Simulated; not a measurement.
## W(110) / 6.0 Å vacuum / W(110): current against voltage

How does W(110) / 6.0 Å vacuum / W(110) conduct as the bias rises, and where does the voltage fall?

Program: an electronic-structure code. Level of theory: plane-wave DFT, PBE, PAW files; density and current solved under bias between two reservoirs (Landauer), atoms on ideal sites. Results are calculated unless marked as measured.

## (1) Set-up

The cell holds 22 atoms: 22 W. Cell: a = 2.741 Å, b = 2.741 Å, c = 64.757 Å, α = 90.0°, β = 90.0°, γ = 109.5°. It derives from W. Regions: left lead, 11 atoms (11 W); right lead, 11 atoms (11 W). Vacuum lies along c.

## (2) Current against voltage

The density is solved on a 7×7 mesh with one point along the slab's normal, since vacuum closes the cell; the transmission takes a finer 16×16 mesh, because tunnelling weighs small parts of the zone. The current is taken at 300 K, and the energy step of 0.036 eV resolves that Fermi function; the density is filled with the wider smearing of 0.1 eV, which the coarser mesh needs. The outer part of each lead acts as a reservoir.

input.yaml

```yaml
crystal:
  lattice:
    - [1.5824, -2.2378515411, 0.0]
    - [1.5824, 2.2378515411, 0.0]
    - [0.0, 0.0, 64.757030822]
  atoms:
    - { symbol: W, position: [0.0, 0.0, 0.1080963706] }
    - { symbol: W, position: [0.5, 0.5, 0.1426540319] }
    - { symbol: W, position: [0.0, 0.0, 0.1772116933] }
    - { symbol: W, position: [0.5, 0.5, 0.2117693546] }
    - { symbol: W, position: [0.0, 0.0, 0.246327016] }
    - { symbol: W, position: [0.5, 0.5, 0.2808846773] }
    - { symbol: W, position: [0.0, 0.0, 0.3154423387] }
    - { symbol: W, position: [0.5, 0.5, 0.35] }
    - { symbol: W, position: [0.0, 0.0, 0.3845576613] }
    - { symbol: W, position: [0.5, 0.5, 0.4191153227] }
    - { symbol: W, position: [0.0, 0.0, 0.453672984] }
    - { symbol: W, position: [0.0, 0.0, 0.546327016] }
    - { symbol: W, position: [0.5, 0.5, 0.5808846773] }
    - { symbol: W, position: [0.0, 0.0, 0.6154423387] }
    - { symbol: W, position: [0.5, 0.5, 0.65] }
    - { symbol: W, position: [0.0, 0.0, 0.6845576613] }
    - { symbol: W, position: [0.5, 0.5, 0.7191153227] }
    - { symbol: W, position: [0.0, 0.0, 0.753672984] }
    - { symbol: W, position: [0.5, 0.5, 0.7882306454] }
    - { symbol: W, position: [0.0, 0.0, 0.8227883067] }
    - { symbol: W, position: [0.5, 0.5, 0.8573459681] }
    - { symbol: W, position: [0.0, 0.0, 0.8919036294] }
kpoints:
  mp_grid: { grid: [7, 7, 1] }
hamiltonian:
  xc: pbe
scf:
  occupations: { method: fermi_dirac, width: 0.1 }
  max_iter: 80
output:
  current_voltage:
    leads: [[4, 6], [15, 17]]
    bias: [0.3, 0.6, 1.0, 1.5, 2.0]
    kmesh: [16, 16]
    de: 0.036
    electrode_ends: [10, 11]
  write_potential: true
  write_density: true
  volumetric_format: npy
  elf: true
```

On the command line:

```sh
dft run input.yaml --threads 4 --pin off --max-ram 15360MiB --backend cpu --events-out ev --progress --plain --runs-dir out
```

Numbers of over 12 decimals in the logs are rounded to 6 here.

The log of the run:

```text
Engine: dft, aarch64-unknown-linux-gnu
Pseudopotentials: kind: paw
Pseudopotential: W, paw, valence charge 14, recommended cutoff 420 eV (normal), W.paw
Functional definition: PBE
  parameter kappa = 0.804
  parameter beta = 0.066725
  exchange = pbe_x(kappa = kappa, mu = beta*pi^2/3)
  correlation = pbe_c(beta = beta)
Crystal: 22 atoms, lattice volume = 458.632 Å³
Basis set: ecut = 420 eV, 9091 PW (Γ)
Bands: 185, of which v1, the nominal top of the filled ones, is band 154 counted from 1 (153 counted from 0)
Symmetry: 8 space group operations
Space group: Cmmm (ITA 65), of the structure as read, at distance tolerance 7.7e-5 Å
k-points: 16 of 49
Non-local potential: W, projectors of the file, l = 0: 3, l = 1: 2, l = 2: 2, l = 3: 1
PAW form: soft (Blöchl's): semilocal exchange-correlation on the pseudo side does not see the compensation charge
PAW one-centre angular grid: W, 590 points (default); XC on 64 Gauss nodes
Initial density: superposition of atomic densities (neutral atoms: chi_scale 0, normalization atom), corrected by the library's trained network
Initial wavefunctions: pseudopotential atomic-orbital guess
Functional: x = pbe(κ = 0.804, μ = 0.219515), c = pbe(β = 0.066725)
SCF iter   1: F=—  HF=-228460.160718 eV  |F-HF|=—  |Δ(HF+E_count)|=         —  Δρ=7.30e-3  dr2=1.10e1  ethr=1.77e-3  ⟨swp⟩=7.4  Hψ=12479  notcnv=0
preconditioner: auto → LDOS  [metal: Δε(μ)=0.029 eV  Ē_g=5.002 eV  σ=0.100 eV  W_gap=0.07  n_scr=120 (ndim 8)  ℏωp=19.9 eV  f_vac=0.200  D(μ)=14.22/eV (n_scr^D=48)  β→1.0]
SCF iter   2: F=—  HF=-228460.028692 eV  |F-HF|=—  |Δ(HF+E_count)|=   1.32e-1  Δρ=1.91e-3  dr2=3.58e-2  ethr=1.77e-3  ⟨swp⟩=1.8  Hψ=3506  notcnv=0  defer=2
SCF iter   3: F=—  HF=-228460.018254 eV  |F-HF|=—  |Δ(HF+E_count)|=   1.04e-2  Δρ=6.07e-4  dr2=4.68e-3  ethr=1.16e-5  ⟨swp⟩=3.8  Hψ=6626  notcnv=0  defer=6
SCF iter   4: F=—  HF=-228460.017574 eV  |F-HF|=—  |Δ(HF+E_count)|=   6.80e-4  Δρ=1.39e-4  dr2=2.55e-4  ethr=1.52e-6  ⟨swp⟩=2.3  Hψ=4994  notcnv=0  defer=6
SCF iter   5: F=—  HF=-228460.017529 eV  |F-HF|=—  |Δ(HF+E_count)|=   4.50e-5  Δρ=3.98e-5  dr2=8.82e-6  ethr=8.28e-8  ⟨swp⟩=3.0  Hψ=5811  notcnv=0  defer=6
SCF iter   6: F=—  HF=-228460.017830 eV  |F-HF|=—  |Δ(HF+E_count)|=   3.01e-4  Δρ=1.49e-5  dr2=1.66e-6  ethr=2.86e-9  ⟨swp⟩=3.0  Hψ=5697  notcnv=0  defer=5
SCF iter   7: F=—  HF=-228460.017831 eV  |F-HF|=—  |Δ(HF+E_count)|=   3.44e-7  Δρ=4.79e-6  dr2=1.45e-7  ethr=5.38e-10  ⟨swp⟩=2.9  Hψ=4961  notcnv=0  defer=3
SCF iter   8: F=-228460.017831 eV  HF=-228460.017831 eV  |F-HF|=3.49e-9  |Δ(HF+E_count)|=   7.45e-8  Δρ=1.07e-6  dr2=1.27e-8  ethr=3.25e-11  ⟨swp⟩=14.0  Hψ=8759  notcnv=0
SCF 1 converged in 8 iterations: F = -228460.017831 eV  dr2 = 1.27e-8
  greatest PAW one-centre occupation: 1.000 electrons in one spin orbital (limit 2), on the W atom at site 21 (counted from 0), in its partial waves of l = 0
bias +0 V, iteration  1: dr2 1.01e-2 eV, mean Fermi level 16.1133 eV
bias +0 V, iteration  2: dr2 5.53e-4 eV, mean Fermi level 16.1153 eV
bias +0 V, iteration  3: dr2 1.17e-4 eV, mean Fermi level 16.1154 eV
bias +0 V, iteration  4: dr2 2.11e-6 eV, mean Fermi level 16.1156 eV
bias +0 V, iteration  5: dr2 2.08e-7 eV, mean Fermi level 16.1157 eV
bias +0 V, iteration  6: dr2 2.26e-8 eV, mean Fermi level 16.1157 eV
bias +0.3 V, iteration  1: dr2 9.30e1 eV, mean Fermi level 16.1104 eV
bias +0.3 V, iteration  2: dr2 1.01e1 eV, mean Fermi level 16.1175 eV
bias +0.3 V, iteration  3: dr2 4.51e-1 eV, mean Fermi level 16.1168 eV
bias +0.3 V, iteration  4: dr2 1.65e-3 eV, mean Fermi level 16.1170 eV
bias +0.3 V, iteration  5: dr2 4.62e-5 eV, mean Fermi level 16.1171 eV
bias +0.3 V, iteration  6: dr2 5.52e-6 eV, mean Fermi level 16.1172 eV
bias +0.3 V, iteration  7: dr2 2.04e-7 eV, mean Fermi level 16.1172 eV
bias +0.3 V, iteration  8: dr2 3.27e-8 eV, mean Fermi level 16.1172 eV
bias +0.6 V, iteration  1: dr2 5.38e-3 eV, mean Fermi level 16.1185 eV
bias +0.6 V, iteration  2: dr2 3.70e-4 eV, mean Fermi level 16.1185 eV
bias +0.6 V, iteration  3: dr2 5.84e-6 eV, mean Fermi level 16.1184 eV
bias +0.6 V, iteration  4: dr2 7.40e-7 eV, mean Fermi level 16.1184 eV
bias +0.6 V, iteration  5: dr2 1.82e-7 eV, mean Fermi level 16.1184 eV
bias +0.6 V, iteration  6: dr2 2.65e-8 eV, mean Fermi level 16.1184 eV
bias +1 V, iteration  1: dr2 1.65e-2 eV, mean Fermi level 16.1192 eV
bias +1 V, iteration  2: dr2 3.97e-4 eV, mean Fermi level 16.1195 eV
bias +1 V, iteration  3: dr2 6.60e-5 eV, mean Fermi level 16.1195 eV
bias +1 V, iteration  4: dr2 8.88e-6 eV, mean Fermi level 16.1194 eV
bias +1 V, iteration  5: dr2 1.22e-6 eV, mean Fermi level 16.1194 eV
bias +1 V, iteration  6: dr2 1.66e-7 eV, mean Fermi level 16.1194 eV
bias +1 V, iteration  7: dr2 4.59e-8 eV, mean Fermi level 16.1194 eV
bias +1.5 V, iteration  1: dr2 2.19e-2 eV, mean Fermi level 16.1220 eV
bias +1.5 V, iteration  2: dr2 3.42e-3 eV, mean Fermi level 16.1229 eV
bias +1.5 V, iteration  3: dr2 3.91e-4 eV, mean Fermi level 16.1228 eV
bias +1.5 V, iteration  4: dr2 1.07e-4 eV, mean Fermi level 16.1228 eV
bias +1.5 V, iteration  5: dr2 7.99e-6 eV, mean Fermi level 16.1228 eV
bias +1.5 V, iteration  6: dr2 4.45e-7 eV, mean Fermi level 16.1227 eV
bias +1.5 V, iteration  7: dr2 9.00e-8 eV, mean Fermi level 16.1227 eV
bias +2 V, iteration  1: dr2 2.79e-2 eV, mean Fermi level 16.1238 eV
bias +2 V, iteration  2: dr2 6.28e-3 eV, mean Fermi level 16.1239 eV
bias +2 V, iteration  3: dr2 6.76e-4 eV, mean Fermi level 16.1242 eV
bias +2 V, iteration  4: dr2 3.18e-5 eV, mean Fermi level 16.1243 eV
bias +2 V, iteration  5: dr2 3.76e-6 eV, mean Fermi level 16.1243 eV
bias +2 V, iteration  6: dr2 5.20e-7 eV, mean Fermi level 16.1243 eV
bias +2 V, iteration  7: dr2 1.70e-7 eV, mean Fermi level 16.1243 eV
bias +2 V, iteration  8: dr2 2.32e-8 eV, mean Fermi level 16.1243 eV
transmission: 310 of 3066 steps passed
transmission: 614 of 3066 steps passed
[...]
transmission: 3066 of 3066 steps passed
WARN: The output density's exchange-correlation potential varies sharply where the density is thin. Do not read a vacuum level from v_tot or v_xc, or from such a field of the output density. On a cell that repeats whose density bears no net charge and no dipole along the vacuum's axis use v_es (v_loc + v_h of the components); under efield.dipole_correction with no amplitude use v_es + v_field, which holds any externa [...]
SCF converged after 8 iterations
Free energy (F): -228460.017831 eV
Harris-Foulkes:  -228460.017831 eV  (|F-HF|=3.49e-9)
Internal energy: -228459.541484 eV  (E = F + TS)
E sigma→0 (E₀):  -228459.779657 eV
Entropy (-TS):   -0.476347 eV (-21.652 meV/atom)
Fermi energy:    16.112278 eV
--- Per-component energies (eV) ---
  E_band       = -3784.164921
  E_kinetic    = 9890.452695
  E_local      = -353770.328067  (includes V_loc(G=0)·N_el)
  E_nonlocal   = 13.569378
  E_hartree    = 174037.884009
  E_xc         = -5866.238770
  E_vxc        = -5244.813882  (∫ρ·V_xc dr)
  E_paw        = -188374.429666  (= ΣΔE_a)
  E_vpaw       = -2748.810930  (= ΣTr[D̂ρ^β])
  E_aug_tail   = -0.001279  (compensation charges beyond the density's cutoff)
  E_ewald      = 135609.550217
  E_smearing   = -0.476347  (= −TS)
  E_closure    = -0.000000  (closes the sum)
  Σ components = -228460.017831   (vs F -228460.017831, Δ=0.00e0)
--- Band table (eV; the first three rows and the last of 16) ---
  k-point 0: bands = [... 150 lower, 15.1808, 15.1808, 15.2113, 15.3077, 15.6203, 15.6203, 15.8380, 15.9815, ... 27 higher]
  k-point 1: bands = [... 150 lower, 15.3058, 15.3223, 15.3909, 15.3921, 15.5670, 15.6362, 15.6760, 15.7651, ... 27 higher]
  k-point 2: bands = [... 150 lower, 14.7423, 14.7869, 14.7869, 14.8254, 17.1360, 17.2433, 17.2437, 17.3260, ... 27 higher]
  k-point 15: bands = [... 150 lower, 16.8067, 16.8271, 16.9772, 16.9807, 17.0863, 17.0995, 17.4773, 17.4821, ... 27 higher]
--- Current–voltage curve ---
  leads      : [4, 6] from 7.00 to 29.38 and [15, 17] from 35.38 to 57.76 Å, reservoirs outside 21.24 and 43.52
  electrodes : end at 29.38 and 35.38 Å
  density    : 354 bands, filled at a thermal energy of 1.000e-1 eV; current at 300 K
  bias (V)   current (A)   every other point   every other energy   edges, levels   drop (V)   electrons moved   misfit (meV)   iterations
        +0      0.0000e0            0.0000e0             0.0000e0        0.0000e0     +0.000            0.00e0           46.8   6
      +0.3     1.0013e-6           1.1623e-6            9.9906e-7       1.6738e-8     +0.286           3.61e-3           52.3   8
      +0.6     1.5937e-6           1.8941e-6            1.5956e-6       2.4969e-9     +0.576           7.04e-3           58.3   6
        +1     1.7861e-6           2.0748e-6            1.7720e-6       1.9756e-8     +0.967           1.22e-2           67.4   7
      +1.5     2.1927e-6           2.2829e-6            2.1874e-6       3.0007e-8     +1.455           1.85e-2           79.6   7
        +2     3.0054e-6           3.0528e-6            2.9967e-6       3.0436e-8     +1.931           2.45e-2           86.3   8
  At 0 V the conductance is 6.2917e-6 S, 8.8836e13 S/m².
```

The job ended after 38 min (4 threads of Arm Neoverse V1, shared host; peak memory 5.8 GiB; 2 h of CPU time).

This step gave:

```yaml
free_energy: -228460.0178 eV
energy_at_zero_smearing: -228459.7797 eV
fermi_energy: 16.11 eV
conductance_at_0_v: 8.88e13 S/m²
conductance_at_0_v_per_cell: 0.08120 G₀
current_at_0p3_v: 1.00e-6 A
voltage_drop_at_0p3_v: 0.2861 V
current_at_0p6_v: 1.59e-6 A
voltage_drop_at_0p6_v: 0.5756 V
current_at_1_v: 1.79e-6 A
voltage_drop_at_1_v: 0.9668 V
current_at_1p5_v: 2.19e-6 A
voltage_drop_at_1p5_v: 1.455 V
current_at_2_v: 3.01e-6 A
voltage_drop_at_2_v: 1.931 V
cell_area: 7.082 Å²
```

Cell area 7.082 Å². Table of current through one cell, I by bias:

```csv
bias (V),"current through one cell, I (μA)"
0.000,0
0.300,1.00
0.600,1.59
1.000,1.79
1.500,2.19
2.000,3.01
```

Curves for up to five of the biases; the window between the two Fermi levels is ±V/2. Transmission per spin, zone mean against energy, zero at the mean Fermi level; read off at these points:

```csv
energy (eV),0 V,0.3 V,0.6 V,1.5 V,2 V
-1.20,-,-,-,-,0.0158
-1.00,-,-,-,0.0332,0.0187
-0.80,-,-,-,0.0242,0.0320
-0.68,-,-,-,0.0436,0.0327
-0.60,-,-,-,0.0270,0.0236
-0.40,-,0.0385,0.0187,0.0174,0.0181
-0.20,0.0603,0.0508,0.0436,0.00990,0.0110
-0.04,0.0653,0.0405,0.0530,0.00705,0.00843
0.00,0.0944,0.0373,0.0444,0.00738,0.00824
0.14,0.0716,0.0535,0.0215,0.0211,0.00736
0.20,0.0637,0.0440,0.0197,0.0232,0.00927
0.32,-,0.0326,0.0407,0.0290,0.0243
0.40,-,0.0330,0.0311,0.0171,0.0260
0.60,-,-,-,0.0151,0.0204
0.80,-,-,-,0.0219,0.0181
1.00,-,-,-,0.0182,0.0220
1.20,-,-,-,-,0.0131
```

The open channels of the leads at 0 V, zone mean by energy, zero at the Fermi level:

```csv
energy (eV),channels left,channels right
-0.288,0.672,0.672
-0.252,0.672,0.672
-0.216,0.672,0.672
-0.180,0.688,0.688
-0.144,0.703,0.703
-0.108,0.719,0.719
-0.072,0.742,0.742
-0.036,0.820,0.820
0.000,0.859,0.859
0.036,0.891,0.891
0.072,0.859,0.859
0.108,0.957,0.957
0.144,0.992,0.992
0.180,1.02,1.02
0.216,1.04,1.04
0.252,1.10,1.10
0.288,1.13,1.13
```

Table of Hartree potential energy less that at 0 V, planar mean by z:

```csv
z (Å),0.3 V (eV),0.6 V (eV),1 V (eV),1.5 V (eV),2 V (eV)
2.5,0.0760,0.152,0.251,0.378,0.505
5.0,0.143,0.287,0.477,0.717,0.955
7.5,0.151,0.302,0.503,0.756,1.01
10.0,0.151,0.303,0.504,0.758,1.01
12.5,0.151,0.301,0.502,0.756,1.01
15.0,0.149,0.299,0.499,0.751,1.00
17.5,0.147,0.295,0.494,0.746,0.993
20.0,0.146,0.293,0.491,0.740,0.983
22.5,0.144,0.289,0.487,0.738,0.980
25.0,0.143,0.286,0.480,0.722,0.956
27.5,0.136,0.273,0.458,0.691,0.923
30.0,0.141,0.282,0.462,0.677,0.909
32.5,-0.0283,-0.0543,-0.0848,-0.127,-0.178
35.0,-0.144,-0.290,-0.482,-0.727,-0.965
37.5,-0.141,-0.284,-0.467,-0.706,-0.931
40.0,-0.144,-0.290,-0.483,-0.723,-0.959
42.5,-0.143,-0.288,-0.483,-0.722,-0.958
45.0,-0.141,-0.285,-0.478,-0.719,-0.958
47.5,-0.143,-0.288,-0.483,-0.726,-0.969
50.0,-0.146,-0.294,-0.492,-0.738,-0.985
52.5,-0.148,-0.296,-0.495,-0.742,-0.990
55.0,-0.149,-0.298,-0.497,-0.744,-0.992
57.5,-0.148,-0.297,-0.496,-0.742,-0.989
60.0,-0.135,-0.270,-0.451,-0.678,-0.905
62.5,-0.0657,-0.130,-0.219,-0.330,-0.440
```

Valence density in the ca plane at fractional y = 0.000, with atoms of W within 0.2 Å of it. It is the smooth field of the valence electrons, not physical close to the nuclei.

Ten even steps from '0' (0.0 e/Å³) to '9' (5.1 e/Å³), each cell a mean:
```
00014998300000002899510000001699710000000000
00001564100000001465200000001366300000000000
00000121000000000121000000000112100000000000
00000000000000000000000000000000000000000000
00000010000000000011000000000011000000000000
00001342100000000243100000000244200000000000
00003897200000002698410000001599510000000000
00015989410000003989610000002799820000000000
```
Columns run along c (16.0 Å, from fractional 0.72 to 0.97 of the cell), rows up along a (2.7 Å). Atoms in or near the plane, at fractional coordinates: W at (0.75, 0.00), W at (0.82, 0.00), W at (0.89, 0.00).

Electrostatic potential energy in the ca plane at fractional y = 0.000, with atoms of W within 0.2 Å of it. With pseudopotentials it is smooth inside the atoms' cores, unlike the true potential.

Values in eV, 5 rows by 16 columns, each cell a mean:
```
 15  -9 -41   7  15  11 -36 -18  15  15 -11 -40   8  20  21  21
 14  10  -4  14  13  15  -1   6  14  14   9  -3  16  21  21  21
 14  15  10  16  12  16  11  14  14  14  15  11  18  21  21  21
 14   4 -18  12  14  14 -15  -2  15  14   2 -17  14  20  21  21
 16 -13 -46   5  16  10 -42 -23  15  16 -16 -45   6  20  21  21
```
Columns run along c (16.0 Å, from fractional 0.72 to 0.97 of the cell; values clipped at the 3rd and 97th percentile), rows up along a (2.7 Å). Atoms in or near the plane, at fractional coordinates: W at (0.75, 0.00), W at (0.82, 0.00), W at (0.89, 0.00).

ELF in the ca plane at fractional y = 0.000, with atoms of W within 0.2 Å of it. It is the smooth field of the valence electrons, not physical close to the nuclei.

Ten even steps from '0' (0.00) to '9' (0.70), each cell a mean:
```
56537858736655646957835655654866951100000000
45644898446545643798536544563699732110000000
45653454356545664454356544564355444321000000
55675545676555676544566555566445676532000000
55664444466555665444456555565444555431000000
45643686346545653587436544563478532221000000
45536989536545644989735644654888941110000000
56548617746656646815945655654832961000000000
```
Columns run along c (16.0 Å, from fractional 0.72 to 0.97 of the cell), rows up along a (2.7 Å). Atoms in or near the plane, at fractional coordinates: W at (0.75, 0.00), W at (0.82, 0.00), W at (0.89, 0.00).

The biased cycles converged, and the potential of a lead differs from one period to the next by at most 86 meV, more than the few hundredths of an eV wanted.

By hand: at 2 V the transmission averages 0.0194 per spin between −V/2 and V/2, so I ≈ G0 T V = 7.748×10⁻⁵ S × 0.0194 × 2 V = 3.0e-6 A, against 3.0e-6 A from the program's sum.

## (3) Slope of the curve

This step: plane-wave DFT, PBE, PAW files; density and current solved under bias between two reservoirs (Landauer), differences of the sweep.

Table of dI/dV by differences by bias:

```csv
bias (V),dI/dV by differences (G0 a cell)
0.150,0.0431
0.450,0.0255
0.800,0.00621
1.250,0.0105
1.750,0.0210
```

## (4) The same junction, with changed settings

A repeat with other settings, which the program refuses.

This step: plane-wave DFT, PBE, PAW files; density and current solved under bias between two reservoirs (Landauer), atoms on ideal sites; changed: hamiltonian.hubbard = {"sites": [{"species": "W", "l": "d", "u_eff": 4.0}], "double_counting": "amf"}, total_charge = 1, kpoints.mp_grid.shift = [0.5, 0.5, 0.0].

input.yaml: that of step 2 with these lines changed.

```diff
@@ -29,5 +29,6 @@
 kpoints:
-  mp_grid: { grid: [7, 7, 1] }
+  mp_grid: { grid: [7, 7, 1], shift: [0.5, 0.5, 0.0] }
 hamiltonian:
   xc: pbe
+  hubbard: { sites: [{ species: W, l: d, u_eff: 4.0 }], double_counting: amf }
 scf:
@@ -45,2 +46,2 @@
   volumetric_format: npy
-  elf: true
+total_charge: 1
```

The log of the run:

```text
Error: 2 input errors — fix all and re-run
  1. output.current_voltage with hamiltonian.hubbard — under bias the Hubbard occupations are kept to the symmetry of the cell at no bias, whose operations and time reversal a current can break; remove hamiltonian.hubbard, or drop output.current_voltage
  2. output.current_voltage with total_charge ≠ 0 — the reservoirs' mean Fermi level keeps the cell neutral, and a slab's charge has no counter charge in its vacuum; remove total_charge, or drop output.current_voltage
```

It took 0.58 s on 4 threads; peak memory 0.032 GiB.

The program refused the input before any cycle.

The program's message: “Error: 2 input errors — fix all and re-run”

## (5) What came out

| Property | Result |
| --- | --- |
| conductance at 0 V | 8.9e13 S/m² |
| current density at 0.3 V | 1.41e13 A/m² |
| current density at 0.6 V | 2.25e13 A/m² |
| current density at 1 V | 2.52e13 A/m² |
| current density at 1.5 V | 3.10e13 A/m² |
| current density at 2 V | 4.24e13 A/m² |
| voltage drop at 2 V | 1.93 V |

The junction passes 4.2e13 A/m² at 2 V and has a conductance of 8.9e13 S/m² at 0 V. With 0.081 G0 per surface cell the junction lies between tunnelling and contact. 96.5 % of the bias falls between the cuts in the two leads at 2 V, the rest at the reservoirs. I/V changes by a factor of 0.45 from 0.3 to 2 V: the curve is sublinear. I/V reads 1, 0.80, 0.54, 0.44 and 0.45 of its value at 0.3 V along the sweep, and the conductance at 0 V is 1.9 of it. The conductance at 0 V is 1.9 times I/V at 0.3 V: the 0 V transmission averaged over ±0.15 eV is 0.071; the step from there to 0.043 is the change of the transmission under bias. At such a bias the atoms are still frozen at their places and the functional is that of the ground state; both are approximations. The leads' potential fails to repeat by up to 86 meV, more than the few hundredths of an eV wanted. On every other k-point the current differs by up to 19 % (at 0.6 V), so the mesh isn't converged. Spin-orbit coupling is left out, which matters for W.

[Logs are printed without paths, hosts, clocks, repeated set-up lines and the standing remarks that a program may print on its own settings, such as how far it seeks lower states.]

[Hosts, paths, dates, database ids (printed as entryN), source tags and the programs' standing remarks are cut or masked in the printed files.]
